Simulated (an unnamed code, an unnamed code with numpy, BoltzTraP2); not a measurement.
# Li3TeBr (invented, antiperovskite type): band edges, effective masses and transport, part 3 of 4

How do electrons and holes move in Li3TeBr (invented, antiperovskite type)? Find the band edges, their curvature and the transport coefficients against doping.

unnamed code; DFT PBEsol, scalar-relativistic, plane waves, PAW.

So far, gap on the ground-state mesh (eV): step 2 (a first look on a coarse mesh) 2.39; step 3 (relaxing the structure) 3.10; step 5 (tight relaxation) 3.10; step 7 (curvature at the band edges) 3.10.

## 8. Transport from the interpolated bands

Boltzmann transport with one relaxation time: doping only moves the chemical potential, and τ drops out of the Seebeck and Hall coefficients.

This step: DFT PBEsol, scalar-relativistic, plane waves, PAW (unnamed code with numpy post-processing).

This step gave:

* hole density-of-states mass at 300 K: 4.22 m_e, all valleys
* electron density-of-states mass at 300 K: 0.341 m_e, all valleys; rough where light
* gap used: 3.103 eV

Rigid bands, constant relaxation time; rows that the mesh does not resolve are left out; x, y and z agree. Transport, by row, the first 40 of 48 rows:

```
T (K)  doping (cm^-3, + holes)  mu - E_VBM (eV)  S x (uV/K)  sigma/tau x (1/(Ω m s))  kappa_e/tau x (W/(m K s))  S² sigma/tau x (W/(m K² s))  R_H, B along z (cm³/C)  Lorenz number (1e-8 V²/K²)  conductivity mass (m_e)  minority/majority carriers  mean S with tau ~ 1/DOS (uV/K)
  300                 -1.00e21            3.522       -29.9                  6.10e19                    4.38e14                      5.45e10                -0.00623                        2.39                    0.462                    1.50e-60                           -13.5
  300                 -3.00e20            3.337       -62.5                  2.07e19                    1.42e14                      8.08e10                 -0.0209                        2.29                    0.409                    6.40e-57                           -33.7
  300                 -1.00e20            3.246      -108.1                  7.35e18                    5.06e13                      8.58e10                 -0.0628                         2.3                    0.384                    6.50e-55                           -39.7
  300                 -3.00e19            3.181      -158.2                  2.35e18                    1.83e13                      5.87e10                  -0.209                         2.6                     0.36                    2.60e-53                           -45.5
  300                 -1.00e19            3.135      -211.5                  8.12e17                    6.61e12                      3.63e10                  -0.627                        2.71                    0.347                    4.80e-52                            -110
  300                 -3.00e18            3.094      -294.5                  2.48e17                    1.98e12                      2.16e10                   -2.09                        2.65                     0.34                    7.60e-51                            -202
  300                 -1.00e18            3.063      -382.7                  8.34e16                    6.55e11                      1.22e10                   -6.26                        2.62                    0.338                    7.70e-50                          -292.7
  300                 -1.00e17            3.002      -578.1                  8.37e15                    6.52e10                       2.80e9                   -62.6                         2.6                    0.337                    8.10e-48                          -489.2
  300                  1.00e17           0.1987       893.2                  2.74e15                    1.45e10                       2.19e9                    50.8                        1.76                     1.03                    8.10e-48                           828.8
  300                  1.00e18           0.1391       694.8                  2.74e16                    1.45e11                      1.32e10                    5.07                        1.76                     1.03                    8.10e-50                           630.4
  300                  3.00e18           0.1107       600.2                  8.22e16                    4.35e11                      2.96e10                    1.69                        1.76                     1.03                    9.00e-51                             536
  300                  1.00e19           0.0793       496.7                  2.74e17                    1.45e12                      6.76e10                   0.507                        1.77                     1.03                    8.00e-52                           432.9
  300                  3.00e19           0.0502       402.7                  8.20e17                    4.35e12                      1.33e11                   0.169                        1.77                     1.03                    8.70e-53                           340.2
  300                  1.00e20           0.0169       301.3                  2.72e18                    1.45e13                      2.47e11                  0.0502                        1.78                     1.04                    7.20e-54                           242.7
  300                  3.00e20          -0.0177       212.1                  8.06e18                    4.38e13                      3.62e11                  0.0165                        1.81                     1.05                    6.30e-55                           161.1
  300                  1.00e21          -0.0687       124.2                  2.55e19                    1.51e14                      3.93e11                 0.00473                        1.97                     1.11                    2.60e-56                            79.3
  600                 -1.00e21            3.514       -59.2                  6.01e19                    8.19e14                      2.10e11                -0.00625                        2.27                    0.469                    2.40e-30                           -27.8
  600                 -3.00e20            3.322      -114.6                  2.02e19                    2.57e14                      2.65e11                 -0.0209                        2.12                    0.419                    3.30e-28                           -62.2
  600                 -1.00e20            3.216      -181.1                  7.08e18                    9.07e13                      2.32e11                 -0.0629                        2.13                    0.398                    7.50e-27                           -87.5
  600                 -3.00e19            3.132      -262.9                  2.20e18                    2.99e13                      1.52e11                   -0.21                        2.26                    0.384                    1.30e-25                          -141.3
  600                 -1.00e19            3.066      -346.4                  7.46e17                    1.05e13                      8.95e10                  -0.631                        2.34                    0.378                    1.40e-24                          -218.6
  600                 -3.00e18            3.001      -445.2                  2.25e17                    3.22e12                      4.47e10                    -2.1                        2.38                    0.375                    1.60e-23                          -315.9
  600                 -1.00e18            2.943      -538.3                  7.52e16                    1.08e12                      2.18e10                   -6.31                        2.39                    0.374                    1.50e-22                          -408.7
  600                 -1.00e17            2.824        -736                  7.53e15                    1.08e11                       4.08e9                   -63.1                        2.39                    0.374                    1.50e-20                          -606.3
  600                  1.00e17           0.4634       985.3                  2.28e15                    2.17e10                       2.21e9                    45.2                        1.59                     1.24                    1.50e-20                           923.4
  600                  1.00e18           0.3443       786.9                  2.28e16                    2.17e11                      1.41e10                    4.52                        1.59                     1.24                    1.50e-22                             725
  600                  3.00e18           0.2875       692.2                  6.84e16                    6.52e11                      3.28e10                    1.51                        1.59                     1.24                    1.70e-23                           630.4
  600                  1.00e19           0.2251       588.6                  2.28e17                    2.17e12                      7.89e10                   0.451                        1.59                     1.24                    1.50e-24                           526.7
  600                  3.00e19           0.1679       494.1                  6.82e17                    6.52e12                      1.67e11                    0.15                        1.59                     1.24                    1.70e-25                           432.4
  600                  1.00e20           0.1044       391.1                  2.26e18                    2.17e13                      3.46e11                  0.0448                         1.6                     1.24                    1.40e-26                           329.8
  600                  3.00e20            0.044       298.6                  6.69e18                    6.48e13                      5.97e11                  0.0147                        1.61                     1.26                    1.50e-27                           238.2
  600                  1.00e21          -0.0301       202.1                  2.12e19                    2.12e14                      8.67e11                 0.00415                        1.66                     1.33                    1.10e-28                           143.3
  900                 -1.00e21              3.5       -86.2                  5.85e19                    1.12e15                      4.35e11                -0.00627                        2.13                    0.481                    4.20e-20                           -42.4
  900                 -3.00e20            3.296      -155.6                  1.95e19                    3.52e14                      4.72e11                  -0.021                        2.01                    0.434                    1.90e-18                           -89.3
  900                 -1.00e20            3.171        -233                  6.78e18                    1.22e14                      3.68e11                 -0.0631                           2                    0.416                    2.90e-17                          -137.4
  900                 -3.00e19            3.062      -326.7                  2.08e18                    3.82e13                      2.22e11                  -0.211                        2.04                    0.407                    4.00e-16                          -213.4
  900                 -1.00e19            2.971      -417.4                  6.98e17                    1.30e13                      1.22e11                  -0.633                        2.06                    0.404                    3.80e-15                          -298.6
  900                 -3.00e18            2.876      -519.6                  2.10e17                    3.92e12                      5.67e10                   -2.11                        2.07                    0.402                    4.40e-14                          -398.8
  900                 -1.00e18             2.79      -613.8                  7.01e16                    1.31e12                      2.64e10                   -6.33                        2.08                    0.402                    4.00e-13                          -492.5
  900                 -1.00e17            2.611      -812.1                  7.01e15                    1.31e11                       4.62e9                   -63.3                        2.08                    0.402                    4.00e-11                          -690.4
```

Mean of the diagonal. The Seebeck coefficient by p-type doping:

```
p-type doping (cm^-3)  300 K (μV/K)  600 K (μV/K)  900 K (μV/K)
               1.0e17           893           985          1036
               1.0e18           695           787           838
               3.0e18           600           692           743
               1.0e19           497           589           640
               3.0e19           403           494           545
               1.0e20           301           391           442
               3.0e20           212           299           348
               1.0e21           124           202           248
```

The density of states has structure finer than the step of the table below, so its rows give means over 0.25 eV, whole bins alone (the curve runs from -1.5 to 4.58 eV). Peaks (eV: height): -1.180: 6.58, -0.940: 8.66, -0.260: 13.6, 4.140: 2.99.

The density of states by energy, zero at the valence-band maximum; means over each step:

```
energy (eV)  density of states (states/eV/cell)
      -1.25                                5.21
      -1.00                                5.55
      -0.75                                6.64
      -0.50                                5.80
      -0.25                                8.78
       0.00                                1.21
       0.25                                   0
       0.50                                   0
       0.75                                   0
       1.00                                   0
       1.25                                   0
       1.50                                   0
       1.75                                   0
       2.00                                   0
       2.25                                   0
       2.50                                   0
       2.75                                   0
       3.00                             0.00225
       3.25                               0.220
       3.50                               0.622
       3.75                                1.06
       4.00                                1.81
       4.25                                2.63
```

Settings: bands on 10×10×10 points, 416 star functions (5 a point), sums on 70×70×70; no shift of the gap.

The thermal density-of-states mass of electrons, 0.34 mₑ, agrees with 0.32 mₑ from the curvature and the valley count.

Wall times in the study that this comes from, which may hold more runs than are used here (unnamed code, PBEsol, Li3TeBr, 5 atoms, cutoff 420 eV), all on 4 threads of AMD EPYC 9R45 (Zen 5), shared host:

| run | k-mesh | dense mesh | runs | wall time |
| --- | --- | --- | --- | --- |
| SCF | 4×4×4 | – | 1 | 1.1 s |
| cell relaxation | 6×6×6 | – | 3 | 0.91 to 3.8 s each |
| SCF, dense-mesh levels and bands, from a saved state | 6×6×6 | 10×10×10 | 1 | 1.1 s |
| SCF and states at listed k-points, from a saved state | 6×6×6 | – | 1 | 1.7 s |

(Continued in part 4 of 4.)

[Launcher and loader lines and one remark on files are left out of these logs.]

[Logs are printed without paths, hosts, clocks, repeated set-up lines and the standing remarks that a program may print on its own settings, such as how far it seeks lower states.]

[Hosts, paths, dates, database ids (printed as entryN), source tags and the programs' standing remarks are cut or masked in the printed files.]
